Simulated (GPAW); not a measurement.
## 1T-BiSBr monolayer: work function by functional and basis

Aim: the work function of both faces of 1T-BiSBr monolayer, and its spread over functionals and bases. Where a layer proves gapped, the work function hangs on where the smearing puts the Fermi level, and the band edges take its place.

Calculated with GPAW 26.7.0; GPAW, PAW setups; layer in a repeated cell with vacuum, relaxation of atoms and in-plane cell, in the first sound run; inputs show where later runs differ.

Most raw output is cut from this account.

## (1) The starting structure

The cell holds 3 atoms: 1 Br, 1 Bi and 1 S. Cell: a = 4.156 Å, b = 4.156 Å, c = 16.900 Å, α = 90.0°, β = 90.0°, γ = 120.0°. Vacuum lies along c.

## (2) Relaxation

Forces are removed first; all later runs use this geometry.

run.py reads:

```python
import json
import numpy as np
from ase import Atoms
from ase.filters import FrechetCellFilter
from ase.optimize import BFGS
from gpaw import GPAW, PW

slab = Atoms(
    ['Br', 'Bi', 'S'],
    positions=[
        [2.07813, 1.19981, 7.00000],
        [0.00000, 0.00000, 8.64422],
        [-0.00000, 2.39961, 9.90007]],
    cell=[[4.15625, 0.0, 0.0], [-2.07812, 3.59942, 0.0], [0.0, 0.0, 16.9001]],
    pbc=[True, True, True])

slab.calc = GPAW(mode=PW(600), xc='PBE', kpts={'size': (9, 9, 1), 'gamma': True},
                 occupations={'name': 'fermi-dirac', 'width': 0.05}, nbands='160%',
                 convergence={'density': 1e-05}, maxiter=200,
                 symmetry={'tolerance': 1e-3}, txt='slab.txt')
result = {}
# The in-plane cell is free; stress needs a cell that repeats along all three vectors
path = []
opt = BFGS(FrechetCellFilter(slab, mask=[1, 1, 0, 0, 0, 1]), maxstep=0.2)
opt.attach(lambda: path.append((slab.get_potential_energy(), slab.positions.tolist(), slab.get_forces().tolist())))
result['relaxed'] = bool(opt.run(fmax=0.02, steps=45))
result['path'] = path
result['cell'] = slab.cell.tolist()
print('in-plane lattice', slab.cell.cellpar().round(4)[[0, 1, 5]])
energy = slab.get_potential_energy()
fermi = slab.calc.get_fermi_level()
v = slab.calc.get_electrostatic_potential().mean((0, 1)) - fermi
n = slab.calc.get_pseudo_density().mean((0, 1))
L = slab.cell[2, 2]
z = np.arange(len(v)) * L / len(v)
low, high = slab.positions[:, 2].min(), slab.positions[:, 2].max()
below, above = np.interp([low - 4.8, high + 4.8], z, v)
slopes = [np.interp(x, z, np.gradient(v, z)) for x in (low - 4.8, high + 4.8)]
eps = np.array([[slab.calc.get_eigenvalues(k, s) for k in range(len(slab.calc.get_ibz_k_points()))]
                for s in range(slab.calc.get_number_of_spins())]) - fermi
top, bottom = eps[eps < 0].max(), eps[eps > 0].min()
dipole = slab.get_dipole_moment()[2]
print(f'energy {energy:.4f} eV, Fermi level {fermi:.4f} eV, dipole {dipole:.5f} e A')
print(f'potential 4.8 A off the faces, from the Fermi level: lower {below:.4f} eV, upper {above:.4f} eV')
print(f'slope of the potential there: lower {slopes[0]:.5f}, upper {slopes[1]:.5f} eV/A')
print(f'nearest levels on the mesh: {top:.4f} and {bottom:.4f} eV')
print('magnetic moment', round(slab.get_magnetic_moment(), 3))
result.update(energy=energy, fermi=fermi, dipole=dipole, below=below, above=above, slopes=slopes, edges=[top, bottom],
              z=z.tolist(), v=v.tolist(), n=n.tolist(), positions=slab.positions.tolist(),
              forces=slab.get_forces(apply_constraint=False).tolist(), moments=slab.get_magnetic_moments().tolist())
json.dump(result, open('result.json', 'w'))
```

Launch:

```bash
$ OMP_NUM_THREADS=1 OPENBLAS_NUM_THREADS=1 python run.py
```

The job ended after 3.7 min (1 thread of AMD EPYC 9R14 (Zen 4), shared host; peak memory 0.44 GiB).

This step gave:

```yaml
dipole_along_the_normal: 0.002574 e·Å
levels_nearest_the_fermi_level_on_the_mesh: -0.9323, 0.8244 eV from the Fermi level
```

Table of electrostatic potential energy of an electron (without an applied field's), less the Fermi level, planar mean by z:

```
z (Å)  electrostatic potential energy of an electron (without an applied field's), less the Fermi level, planar mean (eV)
    0                                                                                                                5.69
    1                                                                                                                5.69
    2                                                                                                                5.69
    3                                                                                                                5.70
    4                                                                                                                5.69
    5                                                                                                                5.55
    6                                                                                                                2.16
    7                                                                                                               -6.95
    8                                                                                                               -3.54
    9                                                                                                               -12.1
   10                                                                                                               -10.1
   11                                                                                                                3.68
   12                                                                                                                5.59
   13                                                                                                                5.68
   14                                                                                                                5.69
   15                                                                                                                5.69
   16                                                                                                                5.69
```

Pseudo valence density, planar mean against z:

```
z (Å)  pseudo valence density, planar mean (e/Å³)
    3                                      1.4e-5
    4                                      3.5e-4
    5                                     0.00861
    6                                       0.170
    7                                       0.291
    8                                       0.263
    9                                       0.711
   10                                       0.282
   11                                       0.101
   12                                     0.00485
   13                                      2.3e-4
   14                                      1.1e-5
```

The relaxation lowered the energy of the cell by 0.254 eV (energies extrapolated to zero smearing; the optimiser's log prints free energies). The largest force left on a free atom is 0.0097 eV/Å.

## (3) The slab's potential

With the geometry fixed, the planar mean of the potential gives the vacuum level on each side.

This step: GPAW, PAW setups; slab in vacuum (GPAW 26.7.0).

The cell differs from the one that the last finished run ended in (c 16.900 → 17.356 Å).

run.py, as its differences from that of step 2:

```diff
@@ -3,4 +3,2 @@
 from ase import Atoms
-from ase.filters import FrechetCellFilter
-from ase.optimize import BFGS
 from gpaw import GPAW, PW
@@ -10,21 +8,14 @@
     positions=[
-        [2.07813, 1.19981, 7.00000],
-        [0.00000, 0.00000, 8.64422],
-        [-0.00000, 2.39961, 9.90007]],
-    cell=[[4.15625, 0.0, 0.0], [-2.07812, 3.59942, 0.0], [0.0, 0.0, 16.9001]],
-    pbc=[True, True, True])
+        [2.05180, 1.18461, 7.00000],
+        [-0.00000, 0.00000, 8.95797],
+        [0.00000, 2.36920, 10.35569]],
+    cell=[[4.10358, 0.0, 0.0], [-2.05179, 3.55381, 0.0], [0.0, 0.0, 17.3557]],
+    pbc=[True, True, False])
 
-slab.calc = GPAW(mode=PW(600), xc='PBE', kpts={'size': (9, 9, 1), 'gamma': True},
+slab.calc = GPAW(mode=PW(400), xc='PBE', kpts={'size': (9, 9, 1), 'gamma': True},
                  occupations={'name': 'fermi-dirac', 'width': 0.05}, nbands='160%',
                  convergence={'density': 1e-05}, maxiter=200,
+                 poissonsolver={'dipolelayer': 'xy'},
                  symmetry={'tolerance': 1e-3}, txt='slab.txt')
 result = {}
-# The in-plane cell is free; stress needs a cell that repeats along all three vectors
-path = []
-opt = BFGS(FrechetCellFilter(slab, mask=[1, 1, 0, 0, 0, 1]), maxstep=0.2)
-opt.attach(lambda: path.append((slab.get_potential_energy(), slab.positions.tolist(), slab.get_forces().tolist())))
-result['relaxed'] = bool(opt.run(fmax=0.02, steps=45))
-result['path'] = path
-result['cell'] = slab.cell.tolist()
-print('in-plane lattice', slab.cell.cellpar().round(4)[[0, 1, 5]])
 energy = slab.get_potential_energy()
```

Run time: 11 s. Hardware: 1 thread; peak memory 0.21 GiB.

Numbers from this step:

```yaml
dipole_along_the_normal: 0.001596 e·Å
levels_nearest_the_fermi_level_on_the_mesh: -0.9316, 0.8272 eV from the Fermi level
upper_work_function: 5.683 eV
lower_work_function: 5.704 eV
upper_ionisation_energy: 6.614 eV
```

The electrostatic potential energy of an electron (without an applied field's), less the Fermi level, planar mean by z:

z (Å), electrostatic potential energy of an electron (without an applied field's), less the Fermi level, planar mean (eV) and a bar from the least value:
```
      0.0        5.7 ##############################
      0.5        5.7 ##############################
      1.0        5.7 ##############################
      1.5        5.7 ##############################
      2.0        5.7 ##############################
      2.5        5.7 ##############################
      3.0        5.7 ##############################
      3.5        5.7 ##############################
      4.0        5.7 ##############################
      4.5        5.7 ##############################
      5.0        5.6 ##############################
      5.5        5.4 ##############################
      6.0        4.1 ############################
      6.5       -1.4 ####################
      7.0       -9.1 #########
      7.5       -3.0 ##################
      8.0       -0.9 #####################
      8.5       -8.2 ##########
      9.0      -15.3 
      9.5       -7.7 ###########
     10.0       -6.9 ############
     10.5       -8.6 ##########
     11.0        1.3 ########################
     11.5        4.7 #############################
     12.0        5.5 ##############################
     12.5        5.6 ##############################
     13.0        5.7 ##############################
     13.5        5.7 ##############################
     14.0        5.7 ##############################
     14.5        5.7 ##############################
     15.0        5.7 ##############################
     15.5        5.7 ##############################
     16.0        5.7 ##############################
     16.5        5.7 ##############################
     17.0        5.7 ##############################
```

Table of pseudo valence density, planar mean by z:

z (Å), pseudo valence density, planar mean (e/Å³) and a bar from the least value:
```
     0.00       0.00 
     0.64       0.00 
     1.29       0.00 
     1.71       0.00 
     2.36       0.00 
     3.00       0.00 
     3.64       0.00 
     4.07       0.00 
     4.71       0.00 
     5.36       0.01 
     6.00       0.09 ###
     6.43       0.23 ########
     7.07       0.27 #########
     7.71       0.24 ########
     8.36       0.30 ##########
     8.78       0.87 ##############################
     9.43       0.49 #################
    10.07       0.33 ############
    10.71       0.26 #########
    11.14       0.13 #####
    11.78       0.02 #
    12.43       0.00 
    13.07       0.00 
    13.50       0.00 
    14.14       0.00 
    14.78       0.00 
    15.43       0.00 
    15.86       0.00 
    16.50       0.00 
    17.14       0.00
```

The layer is gapped, so the Fermi level lies somewhere inside the gap, set by smearing and numerics, and these work functions are no property of the material; the band edges below the vacuum level are. The potential is flat to 5.6e-5 eV/Å where it is read, so the vacuum is wide enough.

## (4) Self-consistent run: xc = "RPBE"

The same geometry under RPBE, to see how far the functional moves the levels against the vacuum.

run.py, as its differences from that of step 3:

```diff
@@ -14,3 +14,3 @@
 
-slab.calc = GPAW(mode=PW(400), xc='PBE', kpts={'size': (9, 9, 1), 'gamma': True},
+slab.calc = GPAW(mode=PW(400), xc='RPBE', kpts={'size': (9, 9, 1), 'gamma': True},
                  occupations={'name': 'fermi-dirac', 'width': 0.05}, nbands='160%',
```

Run time: 12 s. Hardware: 1 thread; peak memory 0.21 GiB.

This step gave:

```
dipole along the normal                    : 0.001258 e·Å
levels nearest the Fermi level on the mesh : -0.9782, 0.8737 eV from the Fermi level
upper work function                        : 5.566 eV
lower work function                        : 5.583 eV
upper ionisation energy                    : 6.545 eV
```

Table of electrostatic potential energy of an electron (without an applied field's), less the Fermi level, planar mean by z:

```
z (Å)  electrostatic potential energy of an electron (without an applied field's), less the Fermi level, planar mean (eV)
    0                                                                                                                5.57
    1                                                                                                                5.58
    2                                                                                                                5.58
    3                                                                                                                5.58
    4                                                                                                                5.58
    5                                                                                                                5.51
    6                                                                                                                4.00
    7                                                                                                               -9.26
    8                                                                                                               -1.05
    9                                                                                                               -15.5
   10                                                                                                               -7.01
   11                                                                                                                1.22
   12                                                                                                                5.36
   13                                                                                                                5.56
   14                                                                                                                5.57
   15                                                                                                                5.57
   16                                                                                                                5.57
   17                                                                                                                5.57
```

Pseudo valence density, planar mean against z:

```
z (Å)  pseudo valence density, planar mean (e/Å³)
 0.00                                           0
 0.43                                           0
 0.86                                           0
 1.29                                           0
 1.93                                           0
 2.36                                      1.5e-6
 2.79                                      4.1e-6
 3.21                                      1.4e-5
 3.64                                      5.2e-5
 4.07                                      2.0e-4
 4.71                                     0.00149
 5.14                                     0.00572
 5.57                                      0.0227
 6.00                                      0.0868
 6.43                                       0.233
 6.86                                       0.269
 7.50                                       0.290
 7.93                                       0.213
 8.36                                       0.301
 8.78                                       0.869
 9.21                                       0.773
 9.64                                       0.375
10.28                                       0.272
10.71                                       0.262
11.14                                       0.133
11.57                                      0.0400
12.00                                      0.0106
12.43                                     0.00284
13.07                                      4.1e-4
13.50                                      1.1e-4
13.93                                      3.1e-5
14.36                                      8.4e-6
14.78                                      2.2e-6
15.21                                           0
15.86                                           0
16.28                                           0
16.71                                           0
17.14                                           0
```

Force by atom:

```
atom  x (eV/Å)  y (eV/Å)  z (eV/Å)   size
 Br1     0.000     0.000    -0.161  0.161
 Bi2     0.000     0.000     0.024  0.024
  S3     0.000     0.000     0.138  0.138
```

The highest filled level lies 0.978 eV under the Fermi level, so the ionisation energy from the upper face is 5.566 + 0.978 = 6.545 eV, against 6.614 eV in the base run.

## (5) Self-consistent run: xc = "vdW-DF2"

The same geometry under vdW-DF2, to see how far the functional moves the levels against the vacuum (the van der Waals functionals take revPBE setups).

run.py, as its differences from that of step 4:

```diff
@@ -14,3 +14,3 @@
 
-slab.calc = GPAW(mode=PW(400), xc='RPBE', kpts={'size': (9, 9, 1), 'gamma': True},
+slab.calc = GPAW(mode=PW(400), xc='vdW-DF2', kpts={'size': (9, 9, 1), 'gamma': True},
                  occupations={'name': 'fermi-dirac', 'width': 0.05}, nbands='160%',
```

Run time: 19 s. Hardware: 1 thread; peak memory 0.38 GiB.

This step gave:

- dipole along the normal: 4.30e-4 e·Å
- levels nearest the Fermi level on the mesh: -0.9342, 0.8269 eV from the Fermi level
- upper work function: 6.048 eV
- lower work function: 6.055 eV
- upper ionisation energy: 6.983 eV

The highest filled level lies 0.934 eV under the Fermi level, so the ionisation energy from the upper face is 6.048 + 0.934 = 6.983 eV, against 6.614 eV in the base run.

## (6) Self-consistent run: xc = "revPBE"

The same geometry under revPBE, to see how far the functional moves the levels against the vacuum.

run.py, as its differences from that of step 5:

```diff
@@ -14,3 +14,3 @@
 
-slab.calc = GPAW(mode=PW(400), xc='vdW-DF2', kpts={'size': (9, 9, 1), 'gamma': True},
+slab.calc = GPAW(mode=PW(400), xc='revPBE', kpts={'size': (9, 9, 1), 'gamma': True},
                  occupations={'name': 'fermi-dirac', 'width': 0.05}, nbands='160%',
```

Wall time 11 s (1 thread); peak memory 0.21 GiB.

This step gave:

| Item | Value |
| --- | --- |
| dipole along the normal | 0.001283 e·Å |
| levels nearest the Fermi level on the mesh | -0.9680, 0.8635 eV from the Fermi level |
| upper work function | 5.569 eV |
| lower work function | 5.586 eV |
| upper ionisation energy | 6.537 eV |

Electrostatic potential energy of an electron (without an applied field's), less the Fermi level, planar mean against z:

z (Å), electrostatic potential energy of an electron (without an applied field's), less the Fermi level, planar mean (eV) and a bar from the least value:
```
        0        5.6 ##############################
        1        5.6 ##############################
        2        5.6 ##############################
        3        5.6 ##############################
        4        5.6 ##############################
        5        5.5 ##############################
        6        4.0 ############################
        7       -9.2 #########
        8       -1.0 #####################
        9      -15.4 
       10       -7.0 ############
       11        1.2 ########################
       12        5.4 ##############################
       13        5.6 ##############################
       14        5.6 ##############################
       15        5.6 ##############################
       16        5.6 ##############################
       17        5.6 ##############################
```

The highest filled level lies 0.968 eV under the Fermi level, so the ionisation energy from the upper face is 5.569 + 0.968 = 6.537 eV, against 6.614 eV in the base run.

(Continued in part 2 of 2.)

[Logs are printed without paths, hosts, clocks, repeated set-up lines and the standing remarks that a program may print on its own settings, such as how far it seeks lower states.]

[Hosts, paths, dates, database ids (printed as entryN), source tags and the programs' standing remarks are cut or masked in the printed files.]
